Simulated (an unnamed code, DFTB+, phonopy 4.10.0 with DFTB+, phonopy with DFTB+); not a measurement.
# NaGeCl3 (Pm-3m): cheap methods against DFT phonons, part 3 of 4

Wanted: phonons of NaGeCl3 (Pm-3m) from tight binding beside DFT.

unnamed code; DFT LDA, scalar-relativistic, plane waves, PAW (first level; the others are named where they enter).

So far, highest frequency (cm⁻¹): step 6 (reference phonons by linear response, LDA) 281; step 8 (from forces to phonons, DFTB+ GFN1-xTB) 290.

The structure was built from a prototype and need not be the compound's stable phase.

## (9) The two compared: unnamed-code LDA and DFTB+ GFN1-xTB

Modes are matched by rank at each shared wavevector, so modes of unlike symmetry can be paired where their order differs.

Worked out from the results:

```
root-mean-square difference : 116.4 cm⁻¹
largest difference          : 256.6 cm⁻¹
```

The 12 of 57 modes that differ most. Frequencies side by side:

| q (reciprocal lattice) | mode | unnamed-code LDA (cm⁻¹) | DFTB+ GFN1-xTB (cm⁻¹) |
| --- | --- | --- | --- |
| 0 0 -0.5 | 3 | -27.76 | -189.8 |
| 0 0 -0.5 | 5 | 49.07 | -105.1 |
| 0 0 -0.5 | 6 | 61.44 | -84.2 |
| 0 0 -0.5 | 7 | 66.55 | -84.2 |
| 0 -0.5 -0.5 | 5 | 51.51 | -147.1 |
| 0 -0.5 -0.5 | 6 | 51.51 | -136.7 |
| 0 -0.5 -0.5 | 7 | 68.48 | -72.68 |
| 0 -0.5 -0.5 | 8 | 73.74 | -72.68 |
| 0 -0.5 -0.5 | 12 | 191.9 | 42.72 |
| -0.5 -0.5 -0.5 | 7 | 122.6 | -134.1 |
| -0.5 -0.5 -0.5 | 8 | 122.6 | -134.1 |
| -0.5 -0.5 -0.5 | 9 | 122.6 | -134.1 |

Differences on the mesh leave out the acoustic modes at Γ and count each listed wavevector once.

The largest difference on the solved modes is 256.6 cm⁻¹, 91 % of the first level's highest frequency, between 123 and 134i cm⁻¹ as paired by rank.

## (10) Relaxing the cell, DFTB+ GFN1-xTB

A level has its own equilibrium cell, which is sought here; levels that aren't relaxed below take the first one's cell. 

Contents of relax.py:

```python
import os
import numpy as np
from ase.io import read, write
from ase.units import Rydberg
from ase.calculators.dftb import Dftb
from ase.constraints import FixSymmetry
from ase.optimize import BFGS
from ase.filters import FrechetCellFilter

def calculator(label):
    return Dftb(label=label, directory=label, kpts={'size': (6, 6, 6), 'gamma': True}, Hamiltonian_='xTB', Hamiltonian_Method='GFN1-xTB', Hamiltonian_SCCTolerance=1e-8, Hamiltonian_MaxSCCIterations=200, Hamiltonian_Filling='Fermi { Temperature [K] = 1160 }', Hamiltonian_Mixer='Broyden { MixingParameter = 0.1 }')

atoms = read('POSCAR')
atoms.set_constraint(FixSymmetry(atoms))
atoms.calc = calculator('relax')
opt = BFGS(FrechetCellFilter(atoms), trajectory='relax.traj')
if not opt.run(fmax=0.002, steps=60):
    raise RuntimeError('relaxation not converged')
print('cell', atoms.cell.cellpar().round(4), 'volume per atom', round(atoms.get_volume() / len(atoms), 4))
atoms.set_constraint()
if not os.environ.get('OMPI_COMM_WORLD_RANK', '0').strip('0'):
    write('POSCAR_relaxed', atoms, format='vasp', direct=True, parallel=False)
```

Contents of POSCAR:

```
Na Ge Cl
 1.0000000000000000
     5.0573941246813279    0.0000000000000000   -0.0000000000000000
     0.0000000000000000    5.0573941246813279    0.0000000000000000
     0.0000000000000000    0.0000000000000000    5.0573941246813279
 Na  Ge  Cl 
   1   1   3
Direct
 -0.0000000000000000 -0.0000000000000000  0.0000000000000000
  0.5000000000000000  0.5000000000000000  0.5000000000000000
  0.5000000000000000  0.5000000000000000 -0.0000000000000000
  0.5000000000000000 -0.0000000000000000  0.5000000000000000
  0.0000000000000000  0.5000000000000000  0.5000000000000000
```

Run with:

```sh
$ OMP_NUM_THREADS=2 python relax.py
```

Output:

```text
[clock times left out]
Step          Energy          fmax
BFGS:    0     -407.163284        1.066852
BFGS:    1     -407.212897        1.097473
BFGS:    2     -407.579802        0.581748
BFGS:    3     -407.584875        0.482856
BFGS:    4     -407.610146        0.039465
BFGS:    5     -407.610286        0.004248
BFGS:    6     -407.610289        0.000024
cell [ 4.8787  4.8787  4.8787 90.     90.     90.    ] volume per atom 23.2237
```

Relaxation path:

| step | energy less that of the first step (eV) | volume (Å³) |
| --- | --- | --- |
| 1 | 0.0000 | 129.35 |
| 2 | -0.0496 | 128.18 |
| 3 | -0.4165 | 113.68 |
| 4 | -0.4216 | 118.51 |
| 5 | -0.4469 | 116.29 |
| 6 | -0.4470 | 116.10 |
| 7 | -0.4470 | 116.12 |

| conventional cell, symmetrised | before | after | change |
| --- | --- | --- | --- |
| a (Å) | 5.057 | 4.879 | -3.5 % |
| b (Å) | 5.057 | 4.879 | -3.5 % |
| c (Å) | 5.057 | 4.879 | -3.5 % |
| volume (Å³/atom) | 25.87 | 23.22 | -10.2 % |

Final coordinates:

```
Na Ge Cl
1.0
     4.87866    0.00000    0.00000
     0.00000    4.87866    0.00000
     0.00000    0.00000    4.87866
Na Ge Cl
1 1 3
Direct
  0.00000 0.00000 0.00000
  0.50000 0.50000 0.50000
  0.50000 0.50000 0.00000
  0.50000 0.00000 0.50000
  0.00000 0.50000 0.50000
```

Numbers from this step:

```yaml
volume_per_atom: 23.22 Å³
```

Its volume is 10.2 % below that of the first level.

## (11) Forces on displaced supercells, DFTB+ GFN1-xTB (own cell)

Contents of forces.py:

```python
import os
import numpy as np
from ase.io import read, write
from ase.units import Rydberg
from ase.calculators.dftb import Dftb
from glob import glob

def calculator(label):
    return Dftb(label=label, directory=label, kpts={'size': (3, 3, 3), 'gamma': True}, Hamiltonian_='xTB', Hamiltonian_Method='GFN1-xTB', Hamiltonian_SCCTolerance=1e-8, Hamiltonian_MaxSCCIterations=200, Hamiltonian_Filling='Fermi { Temperature [K] = 1160 }', Hamiltonian_Mixer='Broyden { MixingParameter = 0.1 }')

forces = []
for name in sorted(glob('POSCAR-*')):
    atoms = read(name, format='vasp')
    atoms.calc = calculator(name.replace('POSCAR', 'disp'))
    forces.append(atoms.get_forces())
    print(name, 'energy', round(atoms.get_potential_energy(), 6), 'eV  largest force', round(float(abs(forces[-1]).max()), 5), 'eV/A', flush=True)
np.save('forces.npy', np.array(forces))
```

Contents of POSCAR:

```
Na Ge Cl
 1.0000000000000000
     4.8786598000000012    0.0000000000000000    0.0000000000000000
     0.0000000000000000    4.8786598000000012    0.0000000000000000
     0.0000000000000000    0.0000000000000000    4.8786598000000012
 Na  Ge  Cl 
   1   1   3
Direct
  0.0000000000000000  0.0000000000000000  0.0000000000000000
  0.4999999999999999  0.4999999999999999  0.4999999999999999
  0.4999999999999999  0.4999999999999999  0.0000000000000000
  0.4999999999999999  0.0000000000000000  0.4999999999999999
  0.0000000000000000  0.4999999999999999  0.4999999999999999
```

Contents of displace.py:

```python
import phonopy
from phonopy.interface.calculator import read_crystal_structure, write_supercells_with_displacements
cell, info = read_crystal_structure('POSCAR', interface_mode='vasp')
ph = phonopy.Phonopy(cell, supercell_matrix=[2, 2, 2], primitive_matrix='P')
ph.generate_displacements(distance=0.01)
write_supercells_with_displacements('vasp', ph.supercell, ph.supercells_with_displacements)
ph.save('phonopy_disp.yaml')
print(len(ph.supercells_with_displacements), 'displaced supercells of', len(ph.supercell), 'atoms')
```

Run with:

```sh
$ python displace.py
$ OMP_NUM_THREADS=2 python forces.py
```

Output:

```text
POSCAR-001 energy -3260.881943 eV  largest force 0.07787 eV/A
POSCAR-002 energy -3260.881472 eV  largest force 0.16751 eV/A
POSCAR-003 energy -3260.882021 eV  largest force 0.07494 eV/A
```

The largest force components lie between 0.075 and 0.17 eV/Å.

## (12) Force constants by phonopy, DFTB+ GFN1-xTB (own cell)

Contents of phonons.py:

```python
import numpy as np
import phonopy

ph = phonopy.load('phonopy_disp.yaml', produce_fc=False, is_nac=False)
f = np.load('forces.npy')
ph.forces = f - f.mean(axis=1, keepdims=True)
ph.produce_force_constants()
ph.symmetrize_force_constants()
ph.run_mesh([2, 2, 2], is_gamma_center=True)
m = ph.get_mesh_dict()
for q, w, x in zip(m['qpoints'], m['weights'], m['frequencies']):
    print('q', np.round(q, 4), 'weight', w, 'THz', np.round(x, 3))
ph.run_mesh([15, 15, 15], is_gamma_center=True)
ph.run_thermal_properties(temperatures=[100, 300], cutoff_frequency=0.05)
for t, F, S, C in zip(*ph.thermal_properties.thermal_properties):
    print(f'T {t:.0f} K  F {F:.3f} kJ/mol  S {S:.3f} J/K/mol  Cv {C:.3f} J/K/mol')
```

Run with:

```sh
$ python phonons.py
```

Output:

```text
<dir> DeprecationWarning: get_mesh_dict() is deprecated. Use the mesh property to access the Mesh result object; its qpoints, weights, frequencies, eigenvectors, and group_velocities attributes replace the dict keys.
  m = ph.get_mesh_dict()
q [0. 0. 0.] weight 1 THz [-4.025 -4.025 -4.025 -2.657 -2.657 -2.657 -2.229 -2.229 -2.229 -0.
 -0.     0.     3.72   3.72   3.72 ]
q [-0.5  0.   0. ] weight 3 THz [-3.134 -3.134 -2.787 -2.787 -1.163 -1.163  0.434  0.434  3.733  3.733
  4.792  5.206 10.41  11.927 12.704]
q [-0.5 -0.5  0. ] weight 3 THz [-2.346 -1.489 -1.489 -1.184  3.611  3.806  4.959  4.959  6.173 10.07
 10.07  11.855 12.018 12.673 12.673]
q [-0.5 -0.5 -0.5] weight 1 THz [ 3.698  3.698  3.698  6.08   6.08   6.08  10.037 10.037 10.037 11.736
 12.05  12.05  12.753 12.753 12.753]
T 100 K  F 14.581 kJ/mol  S 47.554 J/K/mol  Cv 57.334 J/K/mol
T 300 K  F -4.669 kJ/mol  S 136.340 J/K/mol  Cv 98.239 J/K/mol
```

Worked out from the results:

* share of modes beyond 3i cm⁻¹ on the dense interpolated mesh: 0.1335
* lowest frequency on the path: -134.2 cm⁻¹
* highest optical zone-centre mode (no LO-TO term): 124.1 cm⁻¹
* lowest optical zone-centre mode: -134.2 cm⁻¹
* lowest mode on the q mesh (acoustic ones at the zone centre apart): -134.2 cm⁻¹

No LO-TO term; unit eigenvectors of the mass-weighted matrix. The modes at Γ (shares of kinetic energy by element, %) (negative means imaginary):

| mode | frequency (cm⁻¹) | symmetry | Na % | Ge % | Cl % |
| --- | --- | --- | --- | --- | --- |
| 1 | -134.2 | T1u | 24 | 0 | 76 |
| 2 | -134.2 | T1u | 24 | 0 | 76 |
| 3 | -134.2 | T1u | 24 | 0 | 76 |
| 4 | -88.6 | T1u | 62 | 1 | 36 |
| 5 | -88.6 | T1u | 62 | 1 | 36 |
| 6 | -88.6 | T1u | 62 | 1 | 36 |
| 7 | -74.4 | T2u | 0 | 0 | 100 |
| 8 | -74.4 | T2u | 0 | 0 | 100 |
| 9 | -74.4 | T2u | 0 | 0 | 100 |
| 10 | 0.0 | T1u | 11 | 36 | 53 |
| 11 | 0.0 | T1u | 11 | 36 | 53 |
| 12 | 0.0 | T1u | 11 | 36 | 53 |
| 13 | 124.1 | T1u | 2 | 63 | 35 |
| 14 | 124.1 | T1u | 2 | 63 | 35 |
| 15 | 124.1 | T1u | 2 | 63 | 35 |

Displacements in mode 3 (-134.2 cm⁻¹), the largest set to 1:
```
Na1  0.00  0.08  1.00
Ge2  0.00  0.00  0.01
Cl3  0.00 -0.06  0.89
Cl4  0.00  0.07 -0.78
Cl5  0.00 -0.06 -0.78
```

Displacements in mode 7 (-74.4 cm⁻¹), the largest set to 1:
```
Na1  0.00  0.00  0.00
Ge2  0.00  0.00  0.00
Cl3  0.11  0.64  0.00
Cl4 -0.11  0.00  1.00
Cl5  0.00 -0.64 -1.00
```

Frequencies (cm⁻¹) at each irreducible wavevector; negative means imaginary. Frequencies by wavevector:

| q (fractions) | star | mode 1 | mode 2 | mode 3 | mode 4 | mode 13 | mode 14 | mode 15 |
| --- | --- | --- | --- | --- | --- | --- | --- | --- |
| 0 0 0 | 1 | -134.2 | -134.2 | -134.2 | -88.62 | 124.1 | 124.1 | 124.1 |
| -0.5 0 0 | 3 | -104.5 | -104.5 | -92.97 | -92.97 | 347.2 | 397.8 | 423.8 |
| -0.5 -0.5 0 | 3 | -78.24 | -49.66 | -49.66 | -39.49 | 400.9 | 422.7 | 422.7 |
| -0.5 -0.5 -0.5 | 1 | 123.3 | 123.3 | 123.3 | 202.8 | 425.4 | 425.4 | 425.4 |

Phonopy, no LO-TO term. Phonon branches along the path, in cm⁻¹:

| point | branch 1 | branch 2 | branch 3 | branch 4 | branch 12 | branch 13 | branch 14 | branch 15 |
| --- | --- | --- | --- | --- | --- | --- | --- | --- |
| Γ | -134 | -134 | -134 | -89 | 0 | 124 | 124 | 124 |
| halfway | -123 | -123 | -86 | -86 | 124 | 252 | 281 | 292 |
| X | -105 | -105 | -93 | -93 | 174 | 347 | 398 | 424 |
| halfway | -94 | -78 | -42 | -8 | 294 | 342 | 398 | 423 |
| M | -78 | -50 | -50 | -40 | 395 | 401 | 423 | 423 |
| halfway | -111 | -74 | -63 | 18 | 279 | 283 | 294 | 294 |
| Γ | -134 | -134 | -134 | -89 | 0 | 124 | 124 | 124 |
| halfway | 68 | 72 | 72 | 134 | 284 | 296 | 296 | 296 |
| R | 123 | 123 | 123 | 203 | 402 | 425 | 425 | 425 |
| halfway | 74 | 89 | 92 | 135 | 298 | 339 | 398 | 424 |
| X | -105 | -105 | -93 | -93 | 174 | 347 | 398 | 424 |
| jump to R | 123 | 123 | 123 | 203 | 402 | 425 | 425 | 425 |
| halfway | 92 | 92 | 122 | 179 | 395 | 401 | 424 | 424 |
| M | -78 | -50 | -50 | -40 | 395 | 401 | 423 | 423 |

The phonon density of states has structure finer than the step of the table below, so its rows give means over 20 cm⁻¹, whole bins alone (the curve runs from -144 to 444 cm⁻¹). Peaks (cm⁻¹: height): Cl 59.1: 0.0471, 85.0: 0.0476, 114.5: 0.0465, 155.2: 0.0459, 299.4: 0.0446, 362.2: 0.0468, 395.5: 0.0453; Ge 125.6: 0.0191, 155.2: 0.0361, 192.2: 0.0302, 221.8: 0.019, 262.4: 0.0436, 310.5: 0.0401, 336.4: 0.0367; Na -85.1: 0.00817, 103.5: 0.0248, 221.8: 0.0362, 317.9: 0.0428, 384.4: 0.0499, 417.7: 0.0476.

Phonopy on the run's constants, 11x11x11 mesh, Gaussian sigma 4.2 cm-1. Table of phonon density of states by wavenumber; means over each step; values in 1/cm⁻¹/cell:

| wavenumber (cm⁻¹) | Cl | Ge | Na |
| --- | --- | --- | --- |
| -120 | 0.00427 | 2.4e-5 | 0.00104 |
| -100 | 0.0102 | 1.7e-4 | 0.00200 |
| -80 | 0.0174 | 3.5e-4 | 0.00573 |
| -60 | 0.0237 | 3.2e-4 | 0.00181 |
| -40 | 0.0232 | 6.2e-4 | 0.00100 |
| -20 | 0.00549 | 5.8e-5 | 7.9e-4 |
| 0 | 0.00191 | 4.7e-4 | 7.9e-4 |
| 20 | 0.00754 | 0.00155 | 0.00217 |
| 40 | 0.00873 | 5.6e-5 | 5.2e-5 |
| 60 | 0.0346 | 1.6e-4 | 2.4e-4 |
| 80 | 0.0298 | 0.00532 | 0.00334 |
| 100 | 0.0309 | 0.00243 | 0.0176 |
| 120 | 0.0366 | 0.00887 | 0.00377 |
| 140 | 0.0183 | 0.00419 | 2.3e-4 |
| 160 | 0.0443 | 0.0170 | 5.6e-4 |
| 180 | 0.0328 | 0.00680 | 3.7e-4 |
| 200 | 0.0193 | 0.00988 | 8.2e-4 |
| 220 | 0.0166 | 0.00985 | 0.0231 |
| 240 | 0.00118 | 7.8e-4 | 0.00257 |
| 260 | 0.00153 | 0.0232 | 8.2e-5 |
| 280 | 6.4e-4 | 0.00220 | 1.7e-5 |
| 300 | 0.0246 | 0.0142 | 0.00297 |
| 320 | 0.00126 | 0.0191 | 0.0238 |
| 340 | 4.4e-4 | 0.0219 | 4.7e-4 |
| 360 | 0.0254 | 4.4e-4 | 2.7e-4 |
| 380 | 0.00718 | 8.6e-5 | 0.0236 |
| 400 | 0.0213 | 2.3e-5 | 0.00415 |
| 420 | 3.0e-4 | 3.1e-5 | 0.0261 |

The thermal lines of the log leave the imaginary modes out and are not taken as results.

The highest mode goes from 281 cm⁻¹ in the first level to 425 cm⁻¹, in a cell 10.2 % smaller.

## (13) Side by side: unnamed-code LDA and DFTB+ GFN1-xTB (own cell)

Modes are paired by rank here, not by symmetry.

Numbers from this step:

* root-mean-square difference: 148.9 cm⁻¹
* largest difference: 283.6 cm⁻¹

The 12 of 57 modes that differ most. Frequencies side by side:

| q (reciprocal lattice) | mode | unnamed-code LDA (cm⁻¹) | DFTB+ GFN1-xTB (own cell) (cm⁻¹) |
| --- | --- | --- | --- |
| 0 0 -0.5 | 13 | 84.36 | 347.2 |
| 0 -0.5 -0.5 | 10 | 90.98 | 335.9 |
| 0 -0.5 -0.5 | 11 | 115.8 | 335.9 |
| -0.5 -0.5 -0.5 | 1 | -90.09 | 123.3 |
| -0.5 -0.5 -0.5 | 2 | -90.09 | 123.3 |
| -0.5 -0.5 -0.5 | 3 | -90.09 | 123.3 |
| -0.5 -0.5 -0.5 | 4 | -80.78 | 202.8 |
| -0.5 -0.5 -0.5 | 5 | -80.78 | 202.8 |
| -0.5 -0.5 -0.5 | 6 | -80.78 | 202.8 |
| -0.5 -0.5 -0.5 | 7 | 122.6 | 334.8 |
| -0.5 -0.5 -0.5 | 11 | 184.5 | 401.9 |
| -0.5 -0.5 -0.5 | 12 | 184.5 | 401.9 |

Differences on the mesh leave out the acoustic modes at Γ and count each listed wavevector once.

The largest difference on the solved modes is 283.6 cm⁻¹, 101 % of the first level's highest frequency, between 81i and 203 cm⁻¹ as paired by rank.

## (14) Forces on displaced supercells, DFTB+ GFN2-xTB

Extended tight binding keeps a minimal basis and fitted matrix elements, to save cost against DFT; its parameters were fitted to molecules.

This step: GFN2-xTB tight binding, periodic (DFTB+ 25.1).

Edit forces.py of step 11 so:

```diff
@@ -8,3 +8,3 @@
 def calculator(label):
-    return Dftb(label=label, directory=label, kpts={'size': (3, 3, 3), 'gamma': True}, Hamiltonian_='xTB', Hamiltonian_Method='GFN1-xTB', Hamiltonian_SCCTolerance=1e-8, Hamiltonian_MaxSCCIterations=200, Hamiltonian_Filling='Fermi { Temperature [K] = 1160 }', Hamiltonian_Mixer='Broyden { MixingParameter = 0.1 }')
+    return Dftb(label=label, directory=label, kpts={'size': (3, 3, 3), 'gamma': True}, Hamiltonian_='xTB', Hamiltonian_Method='GFN2-xTB', Hamiltonian_SCCTolerance=1e-8, Hamiltonian_MaxSCCIterations=200, Hamiltonian_Filling='Fermi { Temperature [K] = 1160 }', Hamiltonian_Mixer='Broyden { MixingParameter = 0.1 }')
```

Contents of POSCAR:

```
Na Ge Cl
 1.0000000000000000
     5.0573941246813279    0.0000000000000000   -0.0000000000000000
     0.0000000000000000    5.0573941246813279    0.0000000000000000
     0.0000000000000000    0.0000000000000000    5.0573941246813279
 Na  Ge  Cl 
   1   1   3
Direct
 -0.0000000000000000 -0.0000000000000000  0.0000000000000000
  0.5000000000000000  0.5000000000000000  0.5000000000000000
  0.5000000000000000  0.5000000000000000 -0.0000000000000000
  0.5000000000000000 -0.0000000000000000  0.5000000000000000
  0.0000000000000000  0.5000000000000000  0.5000000000000000
```

displace.py is that of step 11.

Run with:

```sh
$ python displace.py
$ OMP_NUM_THREADS=2 python forces.py
```

Output:

```text
POSCAR-001 energy -3516.125087 eV  largest force 0.0123 eV/A
POSCAR-002 energy -3516.124736 eV  largest force 0.05019 eV/A
POSCAR-003 energy -3516.124889 eV  largest force 0.0419 eV/A
```

The largest force components lie between 0.012 and 0.050 eV/Å.

[end of part 3 of 4]

[Host names and launcher messages were left out of these logs when they were recorded.]

[Logs are printed without paths, hosts, clocks, repeated set-up lines and the standing remarks that a program may print on its own settings, such as how far it seeks lower states.]

[Hosts, paths, dates, database ids (printed as entryN), source tags and the programs' standing remarks are cut or masked in the printed files.]
